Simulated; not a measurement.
I(V) of Pd(111) + 1 layer Re(0001) / 5.0 Å vacuum / Pd(111). The cell holds 23 atoms: 22 Pd and 1 Re. Its edges and angles: a = 2.751 Å, b = 2.751 Å, c = 66.161 Å, α = 90.0°, β = 90.0°, γ = 120.0°. It derives from Pd and Re. Regions: left lead, 12 atoms (11 Pd and 1 Re); right lead, 11 atoms (11 Pd). Vacuum lies along c. The calculation used plane-wave DFT, PBE, PAW files; density and current solved under bias between two reservoirs (Landauer), atoms on ideal sites; PAW set soft_1 (and 1 further level or step), with cutoff 420 eV, 8×8×1 k-mesh, Fermi-Dirac occupations, smearing width 0.1 eV, lead face Pd(111), overlayer Re(0001), overlayer layers 1, gap 5 A, plane to plane, PAW set soft 1 in one of its runs. The conductance at 0 V is 4.4e13 S/m² and the current density at -1 V is -3.45e13 A/m². The current density at -0.5 V is -1.98e13 A/m² and the current density at 0.5 V is 2.93e13 A/m². The current density at 1 V is 7.55e13 A/m² and the voltage drop at 1 V is 0.979 V. It took 1 run, 17 min in all on 4 threads of Arm Neoverse V1, shared host (the runs of this entry). The junction passes 7.5e13 A/m² at 1 V and has a conductance of 4.4e13 S/m² at 0 V. With 0.038 G0 per surface cell the junction is in the tunnelling regime. The program's warnings: xc potential rough in thin density. Spin-orbit coupling is left out, which matters for Re.

[Hosts, paths, dates, database ids (printed as entryN), source tags and the programs' standing remarks are cut or masked in the printed files.]
